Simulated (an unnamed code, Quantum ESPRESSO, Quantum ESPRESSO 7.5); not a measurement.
# STM maps of antimonene, 1 layer

What would a tunnelling microscope show on antimonene, 1 layer at either bias?

Calculated with Quantum ESPRESSO 7.5; plane-wave DFT, LDA, GBRV ultrasoft pseudopotentials (geometry and cross-check by the unnamed code with PAW datasets; geometry under PBE).

## 1. The starting structure

The cell holds 2 atoms: 2 Sb. Its edges and angles: a = 4.120 Å, b = 4.120 Å, c = 17.650 Å, α = 90.0°, β = 90.0°, γ = 120.0°. It derives from Sb. Vacuum lies along c.

## 2. Relaxation with the unnamed code

A relaxation in the unnamed code fixes the structure of this slab for the runs on it.

File input.yaml:

```yaml
crystal:
  lattice:
    - [4.12, 0.0, 0.0]
    - [-2.06, 3.5680246636, 0.0]
    - [0.0, 0.0, 17.65]
  atoms:
    - { symbol: Sb, position: [0.6666666667, 0.3333333333, 0.4532577904] }
    - { symbol: Sb, position: [0.3333333333, 0.6666666667, 0.5467422096] }
kpoints:
  mp_grid: { grid: [12, 12, 1] }
hamiltonian:
  xc: pbe
scf:
  occupations: { method: fermi_dirac, width: 0.05 }
  convergence: { dr2_threshold: 1.0e-08 }
relax:
  f_tol: 0.02
output:
  write_potential: true
  write_density: true
  volumetric_format: npy
```

Started as:

```sh
$ dft run input.yaml --threads 2 --pin off --max-ram 4096MiB --backend cpu --events-out ev --progress --plain --runs-dir out
```

Numbers of over 12 decimals in the logs are rounded to 6 here.

The log of the run:

```text
Engine: dft, aarch64-unknown-linux-gnu
Pseudopotentials: kind: paw
Pseudopotential: Sb, paw, valence charge 15, recommended cutoff 420 eV (normal), Sb.paw
Functional definition: PBE
  parameter kappa = 0.804
  parameter beta = 0.066725
  exchange = pbe_x(kappa = kappa, mu = beta*pi^2/3)
  correlation = pbe_c(beta = beta)
Crystal: 2 atoms, lattice volume = 259.460 Å³
Basis set: ecut = 420 eV, 5027 PW (Γ), exchange–correlation on 60×60×240 points (8 copies of the dense FFT grid, shifted against one another)
Bands: 19, of which v1, the nominal top of the filled ones, is band 15 counted from 1 (14 counted from 0)
Symmetry: 12 space group operations
Space group: P-3m1 (ITA 164), of the structure as read, at distance tolerance 6.4e-5 Å
k-points: 19 of 144
Non-local potential: Sb, projectors of the file, l = 0: 2, l = 1: 2, l = 2: 2, l = 3: 2
PAW form: soft (Blöchl's): semilocal exchange-correlation on the pseudo side does not see the compensation charge
PAW one-centre angular grid: Sb, 590 points (default); XC on 64 Gauss nodes
Initial density: superposition of atomic densities (neutral atoms: chi_scale 0, normalization atom), corrected by the library's trained network
Initial wavefunctions: pseudopotential atomic-orbital guess
Functional: x = pbe(κ = 0.804, μ = 0.219515), c = pbe(β = 0.066725)
SCF iter   1: F=—  HF=-12968.821075 eV  |F-HF|=—  |Δ(HF+E_count)|=         —  Δρ=8.37e-4  dr2=3.24e-3  ethr=1.77e-3  ⟨swp⟩=7.4  Hψ=2124  notcnv=0
preconditioner: auto → Resta (q_TF=auto, 1.904 Å⁻¹)  ε∞=1.9  [insulator: Δε(μ)=1.279 eV  Ē_g=7.830 eV  σ=0.050 eV  W_gap=1.00  n_scr=40 (ndim 8)  ℏωp=7.3 eV  f_vac=0.678  D(μ)=0.00/eV (n_scr^D=0)  ε∞_Penn≈1.9  vacuum switching on, ρ_ref=4.4e-3 e/Å³]
SCF iter   2: F=—  HF=-12968.821339 eV  |F-HF|=—  |Δ(HF+E_count)|=   2.64e-4  Δρ=5.23e-4  dr2=1.23e-3  ethr=1.08e-5  ⟨swp⟩=2.2  Hψ=875  notcnv=0
SCF iter   3: F=—  HF=-12968.822048 eV  |F-HF|=—  |Δ(HF+E_count)|=   7.09e-4  Δρ=2.47e-4  dr2=1.20e-4  ethr=4.10e-6  ⟨swp⟩=2.4  Hψ=736  notcnv=0
SCF iter   4: F=—  HF=-12968.822069 eV  |F-HF|=—  |Δ(HF+E_count)|=   2.12e-5  Δρ=8.25e-5  dr2=1.59e-5  ethr=4.02e-7  ⟨swp⟩=2.0  Hψ=682  notcnv=0
SCF iter   5: F=—  HF=-12968.822080 eV  |F-HF|=—  |Δ(HF+E_count)|=   1.09e-5  Δρ=1.09e-5  dr2=4.37e-7  ethr=5.31e-8  ⟨swp⟩=2.0  Hψ=654  notcnv=0
SCF iter   6: F=—  HF=-12968.822089 eV  |F-HF|=—  |Δ(HF+E_count)|=   8.99e-6  Δρ=5.34e-6  dr2=8.65e-8  ethr=1.46e-9  ⟨swp⟩=2.0  Hψ=646  notcnv=0
SCF iter   7: F=-12968.822089 eV  HF=-12968.822089 eV  |F-HF|=4.55e-10  |Δ(HF+E_count)|=   9.51e-9  Δρ=4.65e-7  dr2=1.30e-9  ethr=3.33e-11  ⟨swp⟩=7.9  Hψ=2446  notcnv=0
SCF 1 converged in 7 iterations: F = -12968.822089 eV  dr2 = 1.30e-9
  greatest PAW one-centre occupation: 0.996 electrons in one spin orbital (limit 2), on the Sb atom at site 1 (counted from 0), in its partial waves of l = 2
relax step   1: F+E_penalty+E_count = -12968.82208873 eV  Δ(F+E_penalty+E_count) = +0.000e0 eV  max|allowed force component| = 1.324e-1 eV/Å  Δτ_max = 0.0000 Å  (7 SCF iters, accepted)
Initial density: handed on by an earlier stage of this run
Initial wavefunctions: those handed on with the density
iter 1 solved again at ethr=7.46e-6 eV; its pass at ethr=3.10e-3 eV (dr2=2.24e-3 eV) is discarded
SCF iter   1: F=—  HF=-12968.819573 eV  |F-HF|=—  |Δ(HF+E_count)|=         —  Δρ=6.49e-4  dr2=2.08e-3  ethr=7.46e-6  ⟨swp⟩=2.0  Hψ=1377  notcnv=0
preconditioner: auto → Resta (q_TF=auto, 1.904 Å⁻¹)  ε∞=1.8  [insulator: Δε(μ)=1.385 eV  Ē_g=7.917 eV  σ=0.050 eV  W_gap=1.00  n_scr=40 (ndim 8)  ℏωp=7.3 eV  f_vac=0.679  D(μ)=0.00/eV (n_scr^D=0)  ε∞_Penn≈1.8  vacuum switching on, ρ_ref=4.5e-3 e/Å³]
SCF iter   2: F=—  HF=-12968.818947 eV  |F-HF|=—  |Δ(HF+E_count)|=   6.27e-4  Δρ=3.46e-4  dr2=2.73e-4  ethr=6.92e-6  ⟨swp⟩=2.2  Hψ=457  notcnv=0
SCF iter   3: F=—  HF=-12968.818875 eV  |F-HF|=—  |Δ(HF+E_count)|=   7.16e-5  Δρ=7.97e-5  dr2=1.58e-5  ethr=9.11e-7  ⟨swp⟩=2.0  Hψ=443  notcnv=0
SCF iter   4: F=—  HF=-12968.818883 eV  |F-HF|=—  |Δ(HF+E_count)|=   8.20e-6  Δρ=1.43e-5  dr2=5.86e-7  ethr=5.27e-8  ⟨swp⟩=2.1  Hψ=452  notcnv=0
SCF iter   5: F=—  HF=-12968.818893 eV  |F-HF|=—  |Δ(HF+E_count)|=   9.62e-6  Δρ=2.30e-6  dr2=1.67e-8  ethr=1.95e-9  ⟨swp⟩=2.0  Hψ=456  notcnv=0
SCF iter   6: F=-12968.818893 eV  HF=-12968.818893 eV  |F-HF|=2.89e-10  |Δ(HF+E_count)|=   1.54e-8  Δρ=6.08e-7  dr2=7.98e-10  ethr=3.33e-11  ⟨swp⟩=9.1  Hψ=2152  notcnv=0
SCF 2 converged in 6 iterations: F = -12968.818893 eV  dr2 = 7.98e-10
relax step   2: F+E_penalty+E_count = -12968.81889280 eV  Δ(F+E_penalty+E_count) = +3.196e-3 eV  max|allowed force component| = 2.749e-1 eV/Å  Δτ_max = 0.0229 Å  (6 SCF iters, rejected (line search))
SCF iter   1: F=—  HF=-12968.823393 eV  |F-HF|=—  |Δ(HF+E_count)|=         —  Δρ=4.46e-4  dr2=9.94e-4  ethr=3.20e-5  ⟨swp⟩=3.0  Hψ=912  notcnv=0
preconditioner: auto → Resta (q_TF=auto, 1.904 Å⁻¹)  ε∞=1.9  [insulator: Δε(μ)=1.310 eV  Ē_g=7.867 eV  σ=0.050 eV  W_gap=1.00  n_scr=40 (ndim 8)  ℏωp=7.3 eV  f_vac=0.677  D(μ)=0.00/eV (n_scr^D=0)  ε∞_Penn≈1.9  vacuum switching on, ρ_ref=4.5e-3 e/Å³]
SCF iter   2: F=—  HF=-12968.823105 eV  |F-HF|=—  |Δ(HF+E_count)|=   2.88e-4  Δρ=2.38e-4  dr2=1.23e-4  ethr=3.31e-6  ⟨swp⟩=3.0  Hψ=798  notcnv=0
SCF iter   3: F=—  HF=-12968.823074 eV  |F-HF|=—  |Δ(HF+E_count)|=   3.11e-5  Δρ=5.99e-5  dr2=9.46e-6  ethr=4.09e-7  ⟨swp⟩=2.0  Hψ=426  notcnv=0
SCF iter   4: F=—  HF=-12968.823092 eV  |F-HF|=—  |Δ(HF+E_count)|=   1.73e-5  Δρ=1.03e-5  dr2=2.91e-7  ethr=3.15e-8  ⟨swp⟩=2.0  Hψ=456  notcnv=0
SCF iter   5: F=-12968.823092 eV  HF=-12968.823092 eV  |F-HF|=5.85e-9  |Δ(HF+E_count)|=   1.41e-7  Δρ=1.84e-6  dr2=8.04e-9  ethr=3.33e-11  ⟨swp⟩=7.9  Hψ=2440  notcnv=0
SCF 3 converged in 5 iterations: F = -12968.823092 eV  dr2 = 8.04e-9
relax step   3: F+E_penalty+E_count = -12968.82309169 eV  Δ(F+E_penalty+E_count) = -1.003e-3 eV  max|allowed force component| = 4.023e-3 eV/Å  Δτ_max = 0.0073 Å  (5 SCF iters, accepted)
NSCF: frozen V_eff on 19 k-points
the band table was solved once a step of the walk had ended and its energy, with any forces and stress, was formed, with the checks that follow a solve (2321 applications of the Hamiltonian). They found nothing against the state; the energy, forces and stress were not computed again (output.eigenvalues in the input reference)
SCF converged after 5 iterations
Free energy (F): -12968.823092 eV
Harris-Foulkes:  -12968.823092 eV  (|F-HF|=5.85e-9)
Internal energy: -12968.823092 eV  (E = F + TS)
E sigma→0 (E₀):  -12968.823092 eV
Entropy (-TS):   -0.000000 eV (-0.000 meV/atom)
Fermi energy:    -0.906407 eV
--- Per-component energies (eV) ---
  E_band       = -658.615538
  E_kinetic    = 412.488098
  E_local      = -14064.474437  (includes V_loc(G=0)·N_el)
  E_nonlocal   = 724.197184
  E_hartree    = 6724.254987
  E_xc         = -275.705538
  E_vxc        = -190.752701  (∫ρ·V_xc dr)
  E_paw        = -9150.498382  (= ΣΔE_a)
  E_vpaw       = -988.577841  (= ΣTr[D̂ρ^β])
  E_aug_tail   = -0.000003  (compensation charges beyond the density's cutoff)
  E_ewald      = 2660.915000
  E_smearing   = -0.000000  (= −TS)
  E_closure    = -0.000000  (closes the sum)
  Σ components = -12968.823092   (vs F -12968.823092, Δ=0.00e0)
--- Forces (eV/Å), atoms counted from 1 ---
  atom   1  Sb     0.00000000     0.00000000     0.00402326
  atom   2  Sb     0.00000000     0.00000000    -0.00402326
  max |Σ_I F_I| component: 8.67e-19 eV/Å
--- Band table (eV; the first three rows and the last of 19) ---
  k-point 0: bands = [... 11 lower, -7.8293, -2.1143, -1.5269, -1.5269, 0.0615, 1.2652, 1.2652, 2.8186]
  k-point 1: bands = [... 11 lower, -7.8270, -2.2429, -2.0835, -1.6952, 0.5539, 1.1739, 1.4280, 2.9183]
  k-point 2: bands = [... 11 lower, -7.8538, -3.3006, -2.0695, -2.0249, 0.2611, 1.7452, 1.7630, 3.1484]
  k-point 18: bands = [... 11 lower, -9.9824, -5.0171, -3.3126, -3.3126, -0.0001, 2.0749, 2.0749, 5.1148]
--- Relaxed structure (3 steps of the walk, 2 accepted, 0 SCFs on fresh bases) ---
  F+E_penalty+E_count = -12968.82309169 eV   max|allowed force component| = 4.023e-3 eV/Å
  atoms:
    - { symbol: Sb, position: [0.666667, 0.333333, 0.453673] }
    - { symbol: Sb, position: [0.333333, 0.666667, 0.546327] }
```

It took 5.2 s on 2 threads of Arm Neoverse V2, shared host; peak memory 0.47 GiB.

Relaxation path:

```csv
step,energy less that of the first step (eV),largest force component (eV/Å)
1,0.0000,0.1324
2,0.0032,0.2749
3,-0.0010,0.0040
```

Relaxation step 2 was tried and not accepted.

The relaxed structure:

```cif
data_structure
_symmetry_space_group_name_H-M 'P 1'
_symmetry_Int_Tables_number 1
_cell_length_a 4.1200
_cell_length_b 4.1200
_cell_length_c 17.6500
_cell_angle_alpha 90.000
_cell_angle_beta 90.000
_cell_angle_gamma 120.000
_cell_volume 259.46
loop_
_atom_site_label
_atom_site_type_symbol
_atom_site_fract_x
_atom_site_fract_y
_atom_site_fract_z
_atom_site_occupancy
Sb1 Sb 0.66667 0.33333 0.45367 1
Sb2 Sb 0.33333 0.66667 0.54633 1
```

This step gave:

* free energy: -12968.8231 eV
* Fermi energy: -0.9064 eV
* gap by band count: 1.303 eV
* symmetry operations: 12

## 3. Self-consistent run

Both faces are alike, so no dipole correction is needed.

Level of this step: plane-wave DFT, LDA, GBRV ultrasoft pseudopotentials (Quantum ESPRESSO 7.5).

File scf.in:

```
&control
  prefix = 'scf'
  outdir = './out'
  pseudo_dir = './pseudo'
  calculation = 'scf'
  tprnfor = .true.
/
&system
  ibrav = 0
  nat = 2
  ntyp = 1
  ecutwfc = 40
  ecutrho = 200
  occupations = 'smearing'
  smearing = 'gaussian'
  degauss = 0.01
/
&electrons
  conv_thr = 1e-07
  mixing_beta = 0.4
  electron_maxstep = 120
  mixing_mode = 'local-TF'
/
ATOMIC_SPECIES
  Sb  121.7600  sb_lda_v1.4.uspp.F.UPF
CELL_PARAMETERS angstrom
  4.12000000000468 0.00000000000000 0.00000000000000
  -2.06000000000234 3.56802466359594 0.00000000000000
  0.00000000000000 0.00000000000000 17.65000000000000
ATOMIC_POSITIONS crystal
  Sb  0.666666666667 0.333333333333 0.453673291709
  Sb  0.333333333333 0.666666666667 0.546326708291
K_POINTS automatic
  12 12 1 0 0 0
```

Started as:

```sh
$ OMP_NUM_THREADS=1 mpirun -n 2 pw.x -nk 2 -in scf.in > scf.out
```

The log of the run:

```text
Program PWSCF v.7.5 starts
[citation notice left out]

     Parallel version (MPI & OpenMP), running on       2 processor cores
     Number of MPI processes:                 2
     Threads/MPI process:                     1

     MPI processes distributed on     1 nodes
[...]
Current dimensions of program PWSCF are:
     Max number of different atomic species (ntypx) = 10
     Max number of k-points (npk) =  40000
     Max angular momentum in pseudopotentials (lmaxx) =  4
     Message from routine setup:
     using ibrav=0 with symmetry is DISCOURAGED, use correct ibrav instead

     K-points division:     npool     =       2
     Subspace diagonalization in iterative solution of the eigenvalue problem:
     a serial algorithm will be used

     G-vector sticks info
     --------------------
     sticks:   dense  smooth     PW     G-vecs:    dense   smooth      PW
     Sum         847     673    199                83725    59931    9631

     Using Slab Decomposition

     bravais-lattice index     =            0
     lattice parameter (alat)  =       7.7857  a.u.
     unit-cell volume          =    1750.9203 (a.u.)^3
     number of atoms/cell      =            2
     number of atomic types    =            1
     number of electrons       =        30.00
     number of Kohn-Sham states=           19
     kinetic-energy cutoff     =      40.0000  Ry
     charge density cutoff     =     200.0000  Ry
     scf convergence threshold =      1.0E-07
     mixing beta               =       0.4000
     number of iterations used =            8  local-TF  mixing
     Exchange-correlation=  SLA  PZ   NOGX NOGC
                           (   1   1   0   0   0   0   0)

     celldm(1)=   7.785672  celldm(2)=   0.000000  celldm(3)=   0.000000
     celldm(4)=   0.000000  celldm(5)=   0.000000  celldm(6)=   0.000000

     crystal axes: (cart. coord. in units of alat)
               a(1) = (   1.000000   0.000000   0.000000 )
               a(2) = (  -0.500000   0.866025   0.000000 )
               a(3) = (   0.000000   0.000000   4.283981 )

     reciprocal axes: (cart. coord. in units 2 pi/alat)
               b(1) = (  1.000000  0.577350 -0.000000 )
               b(2) = (  0.000000  1.154701  0.000000 )
               b(3) = (  0.000000 -0.000000  0.233428 )

     PseudoPot. # 1 for Sb read from file:
     ./pseudo/sb_lda_v1.4.uspp.F.UPF
     Pseudo is Ultrasoft + core correction, Zval = 15.0
     Generated by new atomic code, or converted to UPF format
     Using radial grid of  891 points,  6 beta functions with:
                l(1) =   0
                l(2) =   0
                l(3) =   1
                l(4) =   1
                l(5) =   2
                l(6) =   2
     Q(r) pseudized with  8 coefficients,  rinner =    1.350   1.350   1.350
                                                       1.350   1.350

     atomic species   valence    mass     pseudopotential
     Sb               15.00   121.76000     Sb( 1.00)

     12 Sym. Ops., with inversion, found

   Cartesian axes

     site n.     atom                  positions (alat units)
         1        Sb     tau(   1) = (   0.5000000   0.2886751   1.9435276  )
         2        Sb     tau(   2) = (  -0.0000000   0.5773503   2.3404530  )

     number of k points=    19  Gaussian smearing, width (Ry)=  0.0100
                       cart. coord. in units 2pi/alat
        k(    1) = (   0.0000000   0.0000000   0.0000000), wk =   0.0138889
        k(    2) = (   0.0000000   0.0962250   0.0000000), wk =   0.0833333
        k(    3) = (   0.0000000   0.1924501   0.0000000), wk =   0.0833333
        k(    4) = (   0.0000000   0.2886751   0.0000000), wk =   0.0833333
        k(    5) = (   0.0000000   0.3849002   0.0000000), wk =   0.0833333
        k(    6) = (   0.0000000   0.4811252   0.0000000), wk =   0.0833333
        k(    7) = (   0.0000000  -0.5773503   0.0000000), wk =   0.0416667
        k(    8) = (   0.0833333   0.1443376   0.0000000), wk =   0.0833333
        k(    9) = (   0.0833333   0.2405626   0.0000000), wk =   0.1666667
        k(   10) = (   0.0833333   0.3367877   0.0000000), wk =   0.1666667
[...]
k(   19) = (   0.3333333   0.5773503   0.0000000), wk =   0.0277778

     Dense  grid:    83725 G-vectors     FFT dimensions: (  36,  36, 160)

     Smooth grid:    59931 G-vectors     FFT dimensions: (  32,  32, 135)

     Initial potential from superposition of free atoms

     starting charge      28.0000, renormalised to      30.0000

     negative rho (up, down):  6.059E-04 0.000E+00
     Starting wfcs are   18 randomized atomic wfcs +    1 random wfcs

     Self-consistent Calculation

     iteration #  1     ecut=    40.00 Ry     beta= 0.40
     Davidson diagonalization with overlap
     ethr =  1.00E-02,  avg # of iterations =  8.3

     negative rho (up, down):  2.452E-02 0.000E+00

     total energy              =    -369.57467063 Ry
     estimated scf accuracy    <       2.29108892 Ry

     iteration #  2     ecut=    40.00 Ry     beta= 0.40
[...]
negative rho (up, down):  9.206E-02 0.000E+00

[...]
total energy              =    -368.89027011 Ry
     estimated scf accuracy    <       1.17429455 Ry

     iteration #  3     ecut=    40.00 Ry     beta= 0.40
[...]
negative rho (up, down):  9.889E-02 0.000E+00

[...]
total energy              =    -369.10926213 Ry
     estimated scf accuracy    <       0.05435976 Ry

     iteration #  4     ecut=    40.00 Ry     beta= 0.40
[...]
negative rho (up, down):  9.413E-02 0.000E+00

[...]
total energy              =    -369.10873689 Ry
     estimated scf accuracy    <       0.01680410 Ry

     iteration #  5     ecut=    40.00 Ry     beta= 0.40
[...]
negative rho (up, down):  5.834E-02 0.000E+00

[...]
total energy              =    -369.10180943 Ry
     estimated scf accuracy    <       0.01039559 Ry

     iteration #  6     ecut=    40.00 Ry     beta= 0.40
[...]
negative rho (up, down):  4.405E-02 0.000E+00

[...]
total energy              =    -369.10088495 Ry
     estimated scf accuracy    <       0.00405700 Ry

     iteration #  7     ecut=    40.00 Ry     beta= 0.40
[...]
negative rho (up, down):  1.564E-02 0.000E+00

[...]
total energy              =    -369.09848734 Ry
     estimated scf accuracy    <       0.00222903 Ry

     iteration #  8     ecut=    40.00 Ry     beta= 0.40
[...]
negative rho (up, down):  7.187E-03 0.000E+00

[...]
total energy              =    -369.09877675 Ry
     estimated scf accuracy    <       0.00056380 Ry

     iteration #  9     ecut=    40.00 Ry     beta= 0.40
[...]
negative rho (up, down):  8.081E-04 0.000E+00

[...]
total energy              =    -369.09862544 Ry
     estimated scf accuracy    <       0.00023584 Ry

     iteration # 10     ecut=    40.00 Ry     beta= 0.40
[...]
negative rho (up, down):  6.008E-04 0.000E+00

[...]
total energy              =    -369.09867341 Ry
     estimated scf accuracy    <       0.00000210 Ry

     iteration # 11     ecut=    40.00 Ry     beta= 0.40
[...]
negative rho (up, down):  3.046E-04 0.000E+00

[...]
total energy              =    -369.09867312 Ry
     estimated scf accuracy    <       0.00000416 Ry

     iteration # 12     ecut=    40.00 Ry     beta= 0.40
[...]
negative rho (up, down):  2.730E-04 0.000E+00

[...]
End of self-consistent calculation

          k = 0.0000 0.0000 0.0000 (  7477 PWs)   bands (ev):

   -30.1928 -30.1928 -30.1176 -30.1176 -30.0782 -30.0109 -30.0109 -29.9787
   -29.9327 -29.9327 -13.0705  -8.1489  -2.3423  -1.7533  -1.7533  -0.2834
     1.0173   2.7565   2.8446

          k = 0.0000 0.0962 0.0000 (  7485 PWs)   bands (ev):

   -30.1923 -30.1892 -30.1171 -30.1154 -30.0772 -30.0124 -30.0110 -29.9797
   -29.9368 -29.9329 -12.9971  -8.1484  -2.4842  -2.3099  -1.9209   0.2399
     0.9039   1.1772   2.8534

          k = 0.0000 0.1925 0.0000 (  7459 PWs)   bands (ev):

   -30.1910 -30.1788 -30.1160 -30.1090 -30.0740 -30.0170 -30.0118 -29.9825
   -29.9486 -29.9336 -12.7794  -8.1800  -3.5386  -2.2938  -2.2468  -0.0253
     1.4645   1.4878   3.0710

          k = 0.0000 0.2887 0.0000 (  7450 PWs)   bands (ev):

   -30.1892 -30.1628 -30.1143 -30.0992 -30.0682 -30.0244 -30.0138 -29.9876
   -29.9655 -29.9345 -12.4263  -8.3441  -4.3514  -2.6904  -2.2832  -0.4455
     1.6599   1.7096   3.3100

          k = 0.0000 0.3849 0.0000 (  7478 PWs)   bands (ev):

   -30.1873 -30.1443 -30.1109 -30.0869 -30.0605 -30.0342 -30.0180 -29.9997
   -29.9795 -29.9354 -11.9614  -8.7414  -4.7414  -3.0139  -2.5790  -0.5102
     1.2946   1.7831   3.7327

          k = 0.0000 0.4811 0.0000 (  7492 PWs)   bands (ev):

   -30.1858 -30.1312 -30.1012 -30.0733 -30.0535 -30.0461 -30.0251 -30.0179
   -29.9845 -29.9361 -11.4549  -9.2874  -4.7626  -3.2206  -3.0001  -0.3061
     0.8777   1.7790   3.5038

[...]
the Fermi energy is    -1.1530 ev

!    total energy              =    -369.09867387 Ry
     estimated scf accuracy    <       0.00000008 Ry
     smearing contrib. (-TS)   =      -0.00000000 Ry
     internal energy E=F+TS    =    -369.09867387 Ry

     The total energy is F=E-TS. E is the sum of the following terms:
     one-electron contribution =    -965.03846848 Ry
     hartree contribution      =     487.02643006 Ry
     xc contribution           =     -86.66028064 Ry
     ewald contribution        =     195.57364518 Ry

     convergence has been achieved in  12 iterations

     negative rho (up, down):  2.730E-04 0.000E+00

     Forces acting on atoms (cartesian axes, Ry/au):

     atom    1 type  1   force =     0.00000000   -0.00000000    0.01708849
     atom    2 type  1   force =     0.00000000    0.00000000   -0.01708849

     Total force =     0.024167     Total SCF correction =     0.000979

[...]
=------------------------------------------------------------------------------=
   JOB DONE.
=------------------------------------------------------------------------------=
```

This step gave:

* free energy: -5021.8433 eV
* Fermi energy: -1.153 eV

[end of part 1 of 4]

[Logs are printed without paths, hosts, clocks, repeated set-up lines and the standing remarks that a program may print on its own settings, such as how far it seeks lower states.]

[Hosts, paths, dates, database ids (printed as entryN), source tags and the programs' standing remarks are cut or masked in the printed files.]

[Maps of the electrostatic potential energy from the unnamed code leave out the sawtooth potential of an applied field or a dipole correction, so their vacuum need not be flat; planar profiles and work functions include it.]
